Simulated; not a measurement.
Records of electronic-structure calculations.

```
HfTe2 (model cell, started as fluorite): from the cell to its phonons
1.0
     0.00000    3.49419    3.49419
     3.49419    0.00000    3.49419
     3.49419    3.49419    0.00000
Hf Te
1 2
Direct
  0.00000 0.00000 0.00000
  0.25000 0.25000 0.25000
  0.75000 0.75000 0.75000
# method: DFT PBEsol, scalar-relativistic, plane waves, PAW; PAW set soft_1
# program: unnamed code
# settings of one run: cutoff 420 eV, 12×12×12 k-mesh, 4×4×4 q-mesh, Methfessel-Paxton occupations, smearing width 0.2 eV, PAW set soft 1
# cost: 4 runs, 51 min in all on 4 threads of Arm Neoverse V1, shared host (the runs of this entry)
# notes: The structure was built from a prototype and need not be the compound’s stable phase. The program’s warnings: phonon interpolation lacks quadrupole term and vibrations at or below zero. With no gap, or one that is small against the smearing, the frequencies hang on the k mesh and the smearing, most of all near Kohn anomalies. Spin-orbit coupling is left out, which can matter for the heavy elements here. The PAW files were made for PBE and serve the other functionals too. The starting cell was built on a prototype and not taken from a measurement, so the phase need not exist. These are harmonic frequencies at zero temperature: [rest of the remark cut]
# space group after relaxation (within 0.01 Å): Fm-3m
# volume per atom: 28.4 Å³
# electronic character: no gap on this mesh
# highest optical mode at the zone centre (no LO-TO term): 121 cm⁻¹
# lowest optical zone-centre mode: 101 cm⁻¹
# lowest mode on the q mesh (acoustic modes at Γ apart): -108 cm⁻¹
# highest frequency on the path or at a solved wavevector: 145 cm⁻¹
# imaginary modes on the 4×4×4 q mesh: yes
```

[Logs are printed without paths, hosts, clocks, repeated set-up lines and the standing remarks that a program may print on its own settings, such as how far it seeks lower states.]

[Hosts, paths, dates, database ids (printed as entryN), source tags and the programs' standing remarks are cut or masked in the printed files.]
